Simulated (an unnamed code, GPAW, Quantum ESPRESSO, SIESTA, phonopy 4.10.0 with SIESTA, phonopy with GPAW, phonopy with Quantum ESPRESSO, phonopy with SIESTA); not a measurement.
# KAl (Pm-3m): bases and programs for finite displacements, part 3 of 3

Aim: the phonons of KAl (Pm-3m) from the forces of several programs and bases.

Quantum ESPRESSO 7.5; DFT PBEsol, scalar-relativistic, plane waves, PseudoDojo norm-conserving pseudopotentials (first level; the others are named where they enter).

So far, highest frequency (cm⁻¹): step 5 (from forces to phonons, Quantum ESPRESSO PBEsol (own cell)) 167; step 8 (force constants by phonopy, GPAW LDA (own cell)) 175; step 12 (force constants by phonopy, SIESTA PBEsol TZP (own cell)) 170.

The structure was built from a prototype and need not be the compound's stable phase.

**13. The two compared: Quantum ESPRESSO PBEsol PseudoDojo 66 (own cell) and SIESTA PBEsol TZP (own cell)**

Modes are paired by rank here, not by symmetry.

Worked out from the results:

| Property | Result |
| --- | --- |
| root-mean-square difference | 11.01 cm⁻¹ |
| largest difference | 26.43 cm⁻¹ |
| root-mean-square difference on the path | 11.2 cm⁻¹ |
| largest difference on the path | 62 cm⁻¹ |

The 12 of 21 modes that differ most. Frequencies side by side:

| q (reciprocal lattice) | mode | Quantum ESPRESSO PBEsol PseudoDojo 66 (own cell) (cm⁻¹) | SIESTA PBEsol TZP (own cell) (cm⁻¹) |
| --- | --- | --- | --- |
| 0 0 0 | 4 | 167.3 | 169.6 |
| 0 0 0 | 5 | 167.3 | 169.6 |
| 0 0 0 | 6 | 167.3 | 169.6 |
| -0.5 0 0 | 1 | -57.91 | -43.3 |
| -0.5 -0.5 0 | 1 | -100.4 | -93.42 |
| -0.5 -0.5 0 | 2 | -100.4 | -93.42 |
| -0.5 -0.5 0 | 4 | 144.5 | 141.9 |
| -0.5 -0.5 0 | 5 | 154.6 | 161.5 |
| -0.5 -0.5 0 | 6 | 154.6 | 161.5 |
| -0.5 -0.5 -0.5 | 1 | -61.08 | -34.65 |
| -0.5 -0.5 -0.5 | 2 | -61.08 | -34.65 |
| -0.5 -0.5 -0.5 | 3 | -61.08 | -34.65 |

Lines: Quantum ESPRESSO PBEsol PseudoDojo 66 (own cell). The phonon branches at the labelled points (cm⁻¹):

| point | branch 1 | branch 2 | branch 3 | branch 4 | branch 5 | branch 6 |
| --- | --- | --- | --- | --- | --- | --- |
| Γ | 0 | 0 | 0 | 167 | 167 | 167 |
| halfway | -12 | 66 | 66 | 144 | 158 | 158 |
| X | -58 | 108 | 108 | 128 | 137 | 137 |
| halfway | -87 | 39 | 106 | 136 | 141 | 152 |
| M | -100 | -100 | 104 | 144 | 155 | 155 |
| halfway | -60 | 85 | 86 | 118 | 151 | 158 |
| Γ | 0 | 0 | 0 | 167 | 167 | 167 |
| halfway | 26 | 26 | 71 | 130 | 146 | 146 |
| R | -61 | -61 | -61 | 133 | 133 | 133 |
| halfway | -87 | 43 | 91 | 119 | 136 | 153 |
| X | -58 | 108 | 108 | 128 | 137 | 137 |
| R | -61 | -61 | -61 | 133 | 133 | 133 |
| halfway | -85 | -85 | 93 | 119 | 146 | 146 |
| M | -100 | -100 | 104 | 144 | 155 | 155 |

The same for SIESTA PBEsol TZP (own cell):

| point | branch 1 | branch 2 | branch 3 | branch 4 | branch 5 | branch 6 |
| --- | --- | --- | --- | --- | --- | --- |
| Γ | 0 | 0 | 0 | 170 | 170 | 170 |
| X | -43 | 108 | 108 | 130 | 137 | 137 |
| M | -93 | -93 | 103 | 142 | 162 | 162 |
| Γ | 0 | 0 | 0 | 170 | 170 | 170 |
| R | -35 | -35 | -35 | 136 | 136 | 136 |
| X | -43 | 108 | 108 | 130 | 137 | 137 |
| R | -35 | -35 | -35 | 136 | 136 | 136 |
| M | -93 | -93 | 103 | 142 | 162 | 162 |

The first set of phonon branches as a text plot (rows in cm⁻¹):

```
    164 |***                 *********
    153 |  ***     *********** *    * **           *****      ***
    141 |   ****************  *      *  *****   *****   ** *** **
    130 |     ***  *       **           *  ********  *** ***
    119 |        **          *        **           ******   ***
    108 |      ************                          *****    ***
     96 |     *            **         **            *        *
     85 |                    *                        *
     74 |    *     *         **      *  *          *        *
     63 |   *               * **                     *
     51 |                      *    *             *
     40 |  *                    *                   *
     29 |                       *  *  ****
     18 | **                     *  **   *
      6 |**                        *               *
     -5 |                        **              *
    -16 |   *                   *                          *
    -27 |    *             *   *          *
    -39 |           *         *           **      *
    -50 |     *              *              *   **
    -61 |      ***   *                     ******       ***
    -72 |         *       * *                   **     *   *
    -84 |          *     ***                      *****     **
    -95 |           ******                                    ***
         Γ      X      M          Γ            R         R      M
```

Differences on the mesh leave out the acoustic modes at Γ and count each listed wavevector once.

The largest difference on the solved modes is 26.4 cm⁻¹, 16 % of the first level's highest frequency, between 61i and 35i cm⁻¹ as paired by rank; along the path, away from Γ and branch by branch, the interpolated bands part by up to 62 cm⁻¹.

**14. All levels side by side**

Results are set side by side.

No LO-TO term in any row. Ladder, by row:

| level | volume (Å³/atom) | highest (cm⁻¹) | mean of the real modes (cm⁻¹) | deepest imaginary point, path included (cm⁻¹; 0: none) | zero-point energy (eV/cell) | supercell |
| --- | --- | --- | --- | --- | --- | --- |
| Quantum ESPRESSO PBEsol PseudoDojo 66 (own cell) | 32.98 | 167.3 | 119.9 | -100.4 | – | 2x2x2 |
| GPAW LDA 600 (own cell) | 31.16 | 174.6 | 125.3 | -101.3 | – | 2x2x2 |
| SIESTA PBEsol TZP (own cell) | 34.86 | 169.6 | 121.3 | -93.4 | – | 2x2x2 |

The highest mode spans 167.3 to 174.6 cm⁻¹ over the rows.

**15. Outcome**

| Item | Value |
| --- | --- |
| space group after relaxation | Pm-3m |
| highest optical zone-centre mode (no LO-TO term) (first level) | 167.3 cm⁻¹ |
| lowest mode on the q mesh (acoustic ones at the zone centre apart) (first level) | -100.4 cm⁻¹ |
| highest frequency, Quantum ESPRESSO PBEsol PseudoDojo 66 (own cell) | 167.3 cm⁻¹ |
| highest frequency, GPAW LDA 600 (own cell) | 174.6 cm⁻¹ |
| highest frequency, SIESTA PBEsol TZP (own cell) | 169.6 cm⁻¹ |

**Reading.** Each in its own relaxed cell, GPAW LDA 600 misses Quantum ESPRESSO PBEsol PseudoDojo 66 by 3.2 %, and SIESTA PBEsol TZP, the farthest, misses it by 6.6 % of its highest frequency (root mean square). With Quantum ESPRESSO PBEsol, KAl is unstable, with a mode at 100i cm⁻¹, and its spectrum reaches 167 cm⁻¹. GPAW LDA 600 (own cell) and SIESTA PBEsol TZP (own cell) stand 6.2 % apart by the same measure. Imaginary modes count as negative numbers here; near zero a small change of the force constants moves a frequency far, so these shares overstate differences in soft modes and another measure could rank the levels otherwise. Where modes are paired by rank, a crossing of modes can hide larger changes than these shares show. These are harmonic frequencies at zero temperature: anharmonic shifts and linewidths and thermal expansion are left out. In a metal the frequencies hang on the k mesh and the smearing, most of all near Kohn anomalies. The unnamed code's run uses PAW files made for PBE under another functional. The q mesh stands for a supercell only 8.1 Å across, so branches between the solved wavevectors are rough. The structure is a hypothetical one, built on a prototype. The electrons are smeared by 0.1 eV in the forces, which acts like an electron temperature; in a metal or semimetal, modes can move by several per cent with it and with the k mesh.

Simulated data, not a measurement (program: phonopy 4.10.0 with SIESTA).

Wall times in the study that this comes from, which may hold more runs than are used here (PBEsol, KAl), all on 4 threads of Arm Neoverse V2, shared host:

| program | run | atoms | k-mesh | cutoff | basis | supercell | wall time |
| --- | --- | --- | --- | --- | --- | --- | --- |
| unnamed code | SCF | 2 | 4×4×4 | 420 eV | – | – | 0.89 s |

[Host names and launcher messages were left out of these logs when they were recorded.]

[Logs are printed without paths, hosts, clocks, repeated set-up lines and the standing remarks that a program may print on its own settings, such as how far it seeks lower states.]

[Hosts, paths, dates, database ids (printed as entryN), source tags and the programs' standing remarks are cut or masked in the printed files.]
